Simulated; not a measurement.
# Simulated STM of C6H6 on 1T-SnS2, top site, part 3 of 3

Wanted: filled- and empty-state images of C6H6 on 1T-SnS2, top site.

Plane-wave DFT, PBE-D3(BJ), built-in PAW (the session's first sound run).

So far. Step 2 (Relaxing the slab): The gap is 1.48 eV.

### 3. Band densities for the images (continued)

Level of this step: plane-wave DFT, PBE-D3(BJ), built-in PAW; Tersoff-Hamann images.

Band density in the ca plane at fractional y = 0.223, with atoms of S and C and H within 0.2 Å of it.

Ten even steps from '0' (0.00 Å⁻³) to '9' (0.56 Å⁻³), each cell a mean:
```
00000122221000000000015998310000000000000000
00000123321000000000012564100000000000000000
00000011110001121100001572000000000000000000
00000000000013565420000120000000000000000000
00000000000026746841000000000000000000000000
00000000000026726941000000000000000000000000
00000000000014666520000000000000000000000000
00000011110001222100000000000000000000000000
00000122221000000000000000000000000000000000
00000123321000000000000000000000000000000000
00000011110001121100000000000000000000000000
00000000000013565420000000000000000000000000
00000000000026746841000000000000000000000000
00000000000026726941000000000000000000000000
00000000000014667520000010000000000000000000
00000011110001222100001352000000000000000000
00000122221000000000002573100000000000000000
00000123321000000000014776200000000000000000
00000011110001121100015998310000000000000000
00000000000013555410012222100000000000000000
00000000000026747830000000000000000000000000
00000000000026626931000000000000000000000000
00000000000014666520001111100000000000000000
00000011110011222100014766210000000000000000
```
Columns run along c (16.0 Å, from fractional 0.27 to 1.00 of the cell), rows up along a (11.1 Å). Atoms in or near the plane, at fractional coordinates: S at (0.52, 0.11), S at (0.52, 0.44), S at (0.52, 0.78), C at (0.67, 0.23), C at (0.67, 0.98), H at (0.67, 0.33), H at (0.66, 0.88).

Over the biases and setpoints the corrugation runs from 1.4 to 3.0 Å.

### 4. Another functional: hamiltonian.xc = "rpbe"

This step: plane-wave DFT, RPBE, built-in PAW; Tersoff-Hamann images, but for the change named below.

The geometry is kept and the functional is RPBE; other changes against the main runs: but for the change named below files and no dispersion term, which doesn't act on the electrons.

File input.yaml:

```yaml
crystal:
  lattice:
    - [11.1, 0.0, 0.0]
    - [-5.55, 9.612881982, 0.0]
    - [0.0, 0.0, 21.9151668408]
  atoms:
    - { symbol: S, position: [0.2222222211, 0.1111111122, 0.387859242] }
    - { symbol: S, position: [0.2220892978, 0.4465411072, 0.3878508862] }
    - { symbol: S, position: [0.2215349579, 0.7786352495, 0.3886202054] }
    - { symbol: S, position: [0.5546980838, 0.1117983754, 0.3886202054] }
    - { symbol: S, position: [0.5550696319, 0.4453770834, 0.3886285155] }
    - { symbol: S, position: [0.5547176327, 0.7786157006, 0.3885902265] }
    - { symbol: S, position: [0.8867922261, 0.1112440355, 0.3878508862] }
    - { symbol: S, position: [0.8879448125, 0.4453885208, 0.3886281545] }
    - { symbol: S, position: [0.8879562499, 0.7782637015, 0.3886285155] }
    - { symbol: Sn, position: [-0.0004637746, 0.0013692487, 0.4549714962] }
    - { symbol: Sn, position: [-0.0005176256, 0.3338509589, 0.4549868341] }
    - { symbol: Sn, position: [-0.0005157337, 0.667599134, 0.4558935318] }
    - { symbol: Sn, position: [0.3325304584, 0.0008028749, 0.45569021] }
    - { symbol: Sn, position: [0.3319640846, 0.3337971079, 0.4549714962] }
    - { symbol: Sn, position: [0.3325069329, 0.6673757014, 0.4556185972] }
    - { symbol: Sn, position: [0.665957632, 0.0008264005, 0.4556185972] }
    - { symbol: Sn, position: [0.6657341993, 0.3338490671, 0.4558935318] }
    - { symbol: Sn, position: [0.6657333797, 0.6675999536, 0.4558885227] }
    - { symbol: S, position: [0.1103131202, 0.2230202131, 0.5212089815] }
    - { symbol: S, position: [0.1102983841, 0.5560550337, 0.5227845412] }
    - { symbol: S, position: [0.1102669229, 0.889986512, 0.5228210949] }
    - { symbol: S, position: [0.4433468213, 0.2230664104, 0.5228210949] }
    - { symbol: S, position: [0.4433424634, 0.5560104862, 0.5227807381] }
    - { symbol: S, position: [0.4436812611, 0.8896520722, 0.5229246115] }
    - { symbol: S, position: [0.7772782996, 0.2230349492, 0.5227845412] }
    - { symbol: S, position: [0.7769795574, 0.5563537759, 0.5230388813] }
    - { symbol: S, position: [0.7773228471, 0.88999087, 0.5227807381] }
    - { symbol: C, position: [0.1086839047, 0.3505082793, 0.6650656109] }
    - { symbol: C, position: [0.2345333364, 0.3505056927, 0.6653572162] }
    - { symbol: C, position: [0.2345355529, 0.2246499647, 0.6656570978] }
    - { symbol: C, position: [0.1086833687, 0.0987977804, 0.6656570978] }
    - { symbol: C, position: [0.9828276407, 0.0987999969, 0.6653572162] }
    - { symbol: C, position: [0.9828250541, 0.2246494286, 0.6650656109] }
    - { symbol: H, position: [0.1086948759, 0.4487049615, 0.6643378364] }
    - { symbol: H, position: [0.3327272524, 0.4487065366, 0.6648526609] }
    - { symbol: H, position: [0.3327353129, 0.2246411401, 0.6653753816] }
    - { symbol: H, position: [0.1086921932, 1.0005980204, 0.6653753816] }
    - { symbol: H, position: [0.8846267968, 1.0006060809, 0.6648526609] }
    - { symbol: H, position: [0.8846283718, 0.2246384575, 0.6643378364] }
kpoints:
  mp_grid: { grid: [6, 6, 1] }
hamiltonian:
  xc: rpbe
scf:
  occupations: { method: fermi_dirac, width: 0.05 }
  convergence: { dr2_threshold: 1.0e-09 }
  n_extra_bands: 52
efield:
  axis: 3
  dipole_correction: true
  ramp_position: 0.97
  ramp_width: 0.06
output:
  band_densities: [{ e_range: [-2.0, 0] }, { e_range: [0, 2.0] }]
  write_potential: true
  write_density: true
  volumetric_format: npy
basis:
  ecutwfc: "600 eV"
```

Launch:

```console
dft run input.yaml --threads 4 --pin off --max-ram 12288MiB --backend cpu --events-out ev --progress --plain --runs-dir out
```

Numbers of over 12 decimals in the logs are rounded to 6 here.

What it wrote:

```text
[...]
Crystal: 39 atoms, lattice volume = 2338.414 Å³
Basis set: ecut = 600 eV, 77943 PW (Γ)
Bands: 184, of which v1, the nominal top of the filled ones, is band 132 counted from 1 (131 counted from 0)
Symmetry: 2 space group operations
[...]
k-points: 13 of 36 (time reversal used)
[...]
SCF iter   1: F=—  HF=-72215.603022 eV  |F-HF|=—  |Δ(HF+E_count)|=         —  Δρ=2.18e-3  dr2=3.67e-1  ethr=1.77e-3  p=0.411 e·Å  D=3.18e-2 V/Å  ΔV_dip=-0.70 eV  dr2_dipole=4.49e-2  V_vac-E_F(+/−)=5.06/5.75 eV  ⟨swp⟩=7.2  Hψ=11505  notcnv=0  defer=425
[...]
SCF iter  13: F=-72215.461639 eV  HF=-72215.461639 eV  |F-HF|=2.33e-10  |Δ(HF+E_count)|=  7.86e-10  Δρ=8.03e-8  dr2=3.68e-10  ethr=1.00e-12  p=0.084 e·Å  D=6.53e-3 V/Å  ΔV_dip=-0.14 eV  dr2_dipole=6.03e-11  V_vac-E_F(+/−)=5.63/5.77 eV  ⟨swp⟩=3.0  Hψ=4330  notcnv=0
SCF 1 converged in 13 iterations: F = -72215.461639 eV  dr2 = 3.68e-10
[...]
SCF converged after 13 iterations
Free energy (F): -72215.461639 eV
[...]
Internal energy: -72215.461639 eV  (E = F + TS)
E sigma→0 (E₀):  -72215.461639 eV
Entropy (-TS):   -0.000001 eV (-0.000 meV/atom)
Fermi energy:    -1.954582 eV
Dipole field:    D = 0.006529 V/Å  (p = 0.084380 e·Å, saw-weighted, corrected)
Work function:   Φ+ = 5.6255 eV   Φ− = 5.7686 eV
[...]
--- Band table (eV; the first three rows and the last of 13) ---
  k-point 0: bands = [... 128 lower, -3.0776, -3.0776, -2.7604, -2.7603, -0.8123, -0.8119, -0.8115, -0.8038, ... 48 higher]
  k-point 1: bands = [... 128 lower, -3.0531, -3.0324, -2.7613, -2.7552, -1.0601, -0.8347, -0.8296, -0.5579, ... 48 higher]
  k-point 2: bands = [... 128 lower, -3.0030, -2.9812, -2.7632, -2.7479, -1.2231, -0.6777, -0.6707, -0.3043, ... 48 higher]
  k-point 12: bands = [... 128 lower, -2.9759, -2.9707, -2.7637, -2.7454, -1.2789, -0.4716, -0.4686, -0.4566, ... 48 higher]
--- Band densities, each state counted as filled ---
  window                                       electrons  max residual (eV)  cut levels
  e_range: [-2, 0]                             44.166667             2.3e-6           0
  e_range: [0, 2]                              17.777778             4.8e-4           0
```

Wall time 11 min (4 threads of Arm Neoverse V1, shared host); peak memory 9.6 GiB; 43 min of CPU time.

This step gave:

- dipole along the normal: 0.08438 e·Å
- decay constant at -2 V: 1.485 Å⁻¹
- decay constant at +2 V: 1.142 Å⁻¹
- step between the vacuum levels: -0.1431 eV

The gap is 1.47 eV.

### 5. Another functional: hamiltonian.xc = "lda"

This step: plane-wave DFT, LDA, built-in PAW; Tersoff-Hamann images, but for the change named below.

The geometry is kept and the functional is LDA; other changes against the main runs: but for the change named below files and no dispersion term, which doesn't act on the electrons.

Edit input.yaml of step 4 so:

```diff
@@ -48,3 +48,3 @@
 hamiltonian:
-  xc: rpbe
+  xc: lda
 scf:
```

What it wrote:

```text
[...]
Crystal: 39 atoms, lattice volume = 2338.414 Å³
Basis set: ecut = 600 eV, 77943 PW (Γ)
Bands: 184, of which v1, the nominal top of the filled ones, is band 132 counted from 1 (131 counted from 0)
Symmetry: 2 space group operations
[...]
k-points: 13 of 36 (time reversal used)
[...]
SCF iter   1: F=—  HF=-70128.011524 eV  |F-HF|=—  |Δ(HF+E_count)|=         —  Δρ=4.68e-3  dr2=7.51e-1  ethr=1.77e-3  p=0.411 e·Å  D=3.18e-2 V/Å  ΔV_dip=-0.70 eV  dr2_dipole=5.25e-2  V_vac-E_F(+/−)=5.40/6.10 eV  ⟨swp⟩=6.5  Hψ=11242  notcnv=0  defer=390
[...]
SCF iter  13: F=-70127.756164 eV  HF=-70127.756164 eV  |F-HF|=5.82e-11  |Δ(HF+E_count)|=  1.02e-10  Δρ=5.65e-8  dr2=1.69e-10  ethr=1.00e-12  p=0.103 e·Å  D=7.98e-3 V/Å  ΔV_dip=-0.17 eV  dr2_dipole=3.01e-11  V_vac-E_F(+/−)=6.00/6.18 eV  ⟨swp⟩=1.0  Hψ=4752  notcnv=0
SCF 1 converged in 13 iterations: F = -70127.756164 eV  dr2 = 1.69e-10
[...]
SCF converged after 13 iterations
Free energy (F): -70127.756164 eV
[...]
Internal energy: -70127.756162 eV  (E = F + TS)
E sigma→0 (E₀):  -70127.756163 eV
Entropy (-TS):   -0.000003 eV (-0.000 meV/atom)
Fermi energy:    -2.369143 eV
Dipole field:    D = 0.007980 V/Å  (p = 0.103131 e·Å, saw-weighted, corrected)
Work function:   Φ+ = 6.0041 eV   Φ− = 6.1789 eV
[...]
--- Band table (eV; the first three rows and the last of 13) ---
  k-point 0: bands = [... 128 lower, -3.2976, -3.2976, -3.1080, -3.1078, -1.2852, -1.2848, -1.2843, -1.2776, ... 48 higher]
  k-point 1: bands = [... 128 lower, -3.2853, -3.2545, -3.1106, -3.0988, -1.5418, -1.3036, -1.2970, -1.0141, ... 48 higher]
  k-point 2: bands = [... 128 lower, -3.2335, -3.2058, -3.1148, -3.0872, -1.7098, -1.1312, -1.1226, -0.7365, ... 48 higher]
  k-point 12: bands = [... 128 lower, -3.2060, -3.1962, -3.1160, -3.0830, -1.7673, -0.9115, -0.9073, -0.8944, ... 48 higher]
--- Band densities, each state counted as filled ---
  window                                       electrons  max residual (eV)  cut levels
  e_range: [-2, 0]                             45.833333             6.5e-7           0
  e_range: [0, 2]                              18.000000             3.0e-4           0
```

The job ended after 11 min (4 threads; peak memory 9.4 GiB).

Numbers from this step:

| Quantity | Value |
| --- | --- |
| dipole along the normal | 0.1031 e·Å |
| decay constant at -2 V | 1.522 Å⁻¹ |
| decay constant at +2 V | 1.221 Å⁻¹ |
| step between the vacuum levels | -0.1749 eV |

The gap is 1.32 eV.

### 6. The same run with other settings

This step: plane-wave DFT, PBE-D3(BJ), built-in PAW; Tersoff-Hamann images.

A run with a changed input: it repeats the earlier run that gave the images with kpoints.mp_grid.grid from [6, 6, 1] to [2, 2, 1]; its output block differs too.

Edit input.yaml of step 5 so:

```diff
@@ -46,5 +46,6 @@
 kpoints:
-  mp_grid: { grid: [6, 6, 1] }
+  mp_grid: { grid: [2, 2, 1] }
 hamiltonian:
-  xc: lda
+  xc: pbe
+  dispersion: d3bj
 scf:
```

What it wrote:

```text
[...]
Crystal: 39 atoms, lattice volume = 2338.414 Å³
Basis set: ecut = 600 eV, 77943 PW (Γ)
Bands: 184, of which v1, the nominal top of the filled ones, is band 132 counted from 1 (131 counted from 0)
Symmetry: 2 space group operations
[...]
k-points: 3 of 4
[...]
SCF iter   1: F=—  HF=-72073.609752 eV  |F-HF|=—  |Δ(HF+E_count)|=         —  Δρ=1.50e-3  dr2=3.44e-1  ethr=1.77e-3  p=0.411 e·Å  D=3.18e-2 V/Å  ΔV_dip=-0.70 eV  dr2_dipole=4.72e-2  V_vac-E_F(+/−)=5.17/5.87 eV  ⟨swp⟩=7.3  Hψ=2684  notcnv=0  defer=87
[...]
SCF iter  12: F=-72073.462999 eV  HF=-72073.462999 eV  |F-HF|=4.22e-10  |Δ(HF+E_count)|=   4.19e-9  Δρ=1.37e-7  dr2=7.85e-10  ethr=1.00e-12  p=0.093 e·Å  D=7.22e-3 V/Å  ΔV_dip=-0.16 eV  dr2_dipole=6.58e-12  V_vac-E_F(+/−)=5.77/5.93 eV  ⟨swp⟩=19.7  Hψ=3322  notcnv=0
SCF 1 converged in 12 iterations: F = -72073.462999 eV  dr2 = 7.85e-10
[...]
SCF converged after 12 iterations
Free energy (F): -72073.462999 eV
[...]
Internal energy: -72073.462996 eV  (E = F + TS)
E sigma→0 (E₀):  -72073.462998 eV
Entropy (-TS):   -0.000002 eV (-0.000 meV/atom)
Fermi energy:    -2.111683 eV
Dipole field:    D = 0.007226 V/Å  (p = 0.093380 e·Å, saw-weighted, corrected)
Work function:   Φ+ = 5.7670 eV   Φ− = 5.9253 eV
[...]
--- Band table (eV) ---
  k-point 0: bands = [... 128 lower, -3.1323, -3.1323, -2.8592, -2.8590, -0.9470, -0.9466, -0.9462, -0.9390, ... 48 higher]
  k-point 1: bands = [... 128 lower, -3.0336, -3.0271, -2.8641, -2.8408, -1.4205, -0.5944, -0.5903, -0.5787, ... 48 higher]
  k-point 2: bands = [... 128 lower, -3.0332, -3.0271, -2.8636, -2.8413, -1.4207, -0.5940, -0.5904, -0.5783, ... 48 higher]
--- Band densities, each state counted as filled ---
  window                                       electrons  max residual (eV)  cut levels
  e_range: [-2, 0]                             44.500000             1.7e-6           0
  e_range: [0, 2]                              18.000000             4.3e-4           0
```

Wall time 81 s (4 threads); peak memory 10 GiB; 5.3 min of CPU time.

```tsv
quantity	this run	earlier run	difference
dipole along the normal (e·Å)	0.09338	0.09208	0.0013
decay constant at -2 V (Å⁻¹)	1.495	1.495	1.4e-4
decay constant at +2 V (Å⁻¹)	1.181	1.168	0.013
```

What moves beyond 0.01 in its unit (for the dipole 0.5 % and 5e-5 e·Å): dipole along the normal (+0.0013 e·Å) and decay constant at +2 V (+0.0127 Å⁻¹).

The change shows in the results, which are not taken further.

### 7. Varying the input

Another changed input: it repeats the earlier run that gave the images with kpoints.mp_grid.grid from [6, 6, 1] to [2, 2, 1]; its output block differs too.

input.yaml is that of step 6.

What it wrote:

```text
[...]
Crystal: 39 atoms, lattice volume = 2338.414 Å³
Basis set: ecut = 600 eV, 77943 PW (Γ)
Bands: 184, of which v1, the nominal top of the filled ones, is band 132 counted from 1 (131 counted from 0)
Symmetry: 2 space group operations
[...]
k-points: 3 of 4
[...]
SCF iter   1: F=—  HF=-72073.609752 eV  |F-HF|=—  |Δ(HF+E_count)|=         —  Δρ=1.50e-3  dr2=3.44e-1  ethr=1.77e-3  p=0.411 e·Å  D=3.18e-2 V/Å  ΔV_dip=-0.70 eV  dr2_dipole=4.72e-2  V_vac-E_F(+/−)=5.17/5.87 eV  ⟨swp⟩=7.3  Hψ=2684  notcnv=0  defer=87
[...]
SCF iter  12: F=-72073.462999 eV  HF=-72073.462999 eV  |F-HF|=4.22e-10  |Δ(HF+E_count)|=   4.19e-9  Δρ=1.37e-7  dr2=7.85e-10  ethr=1.00e-12  p=0.093 e·Å  D=7.22e-3 V/Å  ΔV_dip=-0.16 eV  dr2_dipole=6.58e-12  V_vac-E_F(+/−)=5.77/5.93 eV  ⟨swp⟩=19.7  Hψ=3322  notcnv=0
SCF 1 converged in 12 iterations: F = -72073.462999 eV  dr2 = 7.85e-10
[...]
SCF converged after 12 iterations
Free energy (F): -72073.462999 eV
[...]
Internal energy: -72073.462996 eV  (E = F + TS)
E sigma→0 (E₀):  -72073.462998 eV
Entropy (-TS):   -0.000002 eV (-0.000 meV/atom)
Fermi energy:    -2.111683 eV
Dipole field:    D = 0.007226 V/Å  (p = 0.093380 e·Å, saw-weighted, corrected)
Work function:   Φ+ = 5.7670 eV   Φ− = 5.9253 eV
[...]
--- Band table (eV) ---
  k-point 0: bands = [... 128 lower, -3.1323, -3.1323, -2.8592, -2.8590, -0.9470, -0.9466, -0.9462, -0.9390, ... 48 higher]
  k-point 1: bands = [... 128 lower, -3.0336, -3.0271, -2.8641, -2.8408, -1.4205, -0.5944, -0.5903, -0.5787, ... 48 higher]
  k-point 2: bands = [... 128 lower, -3.0332, -3.0271, -2.8636, -2.8413, -1.4207, -0.5940, -0.5904, -0.5783, ... 48 higher]
--- Band densities, each state counted as filled ---
  window                                       electrons  max residual (eV)  cut levels
  e_range: [-2, 0]                             44.500000             1.7e-6           0
  e_range: [0, 2]                              18.000000             4.3e-4           0
```

The job ended after 80 s (4 threads; peak memory 10 GiB).

```tsv
quantity	this run	earlier run	difference
dipole along the normal (e·Å)	0.09338	0.09208	0.0013
decay constant at -2 V (Å⁻¹)	1.495	1.495	1.4e-4
decay constant at +2 V (Å⁻¹)	1.181	1.168	0.013
```

What moves beyond 0.01 in its unit (for the dipole 0.5 % and 5e-5 e·Å): dipole along the normal (+0.0013 e·Å) and decay constant at +2 V (+0.0127 Å⁻¹).

The change shows in the results, which are not taken further.

### 8. Summary of results

| Item | Value |
| --- | --- |
| filled states, sample bias -3 V, setpoint the mean density at 4 Å | corrugation 2.9 Å, highest over C |
| empty states, sample bias +0.8 V, setpoint the mean density at 4 Å | corrugation 3.0 Å, highest 0.9 Å off the nearest upper atom (C) |
| empty states, sample bias +2 V, setpoint the mean density at 4 Å | corrugation 1.4 Å, highest 0.7 Å off the nearest upper atom (C) |
| empty states, sample bias +3 V, setpoint the mean density at 4 Å | corrugation 1.4 Å, highest 0.7 Å off the nearest upper atom (C) |

What this shows: The bright spots lie over C in the filled states and over a point to the side of C in the empty states, with corrugations from 1.4 to 3.0 Å. Between 3 and 5 Å the density falls as exp(−2κz) with κ from 1.17 to 1.50 Å⁻¹, so the current drops by a factor of 10 to 20 per ångström. Biases count from the Fermi level of the run, which lies in the gap, so windows that don't reach a band edge give no image. The Tersoff-Hamann model takes an s-wave tip and leaves out forces between tip and sample. Images nearer than 3 Å are at the edge of what it can describe. The in-plane cell was held at the value typed in, not relaxed, and the relaxation gained so much energy that the layers are far from their start; the cell may be too small for them. Spin-orbit coupling is left out, which matters for the bands of elements this heavy.

[Logs are printed without paths, hosts, clocks, repeated set-up lines and the standing remarks that a program may print on its own settings, such as how far it seeks lower states.]

[Hosts, paths, dates, database ids (printed as entryN), source tags and the programs' standing remarks are cut or masked in the printed files.]
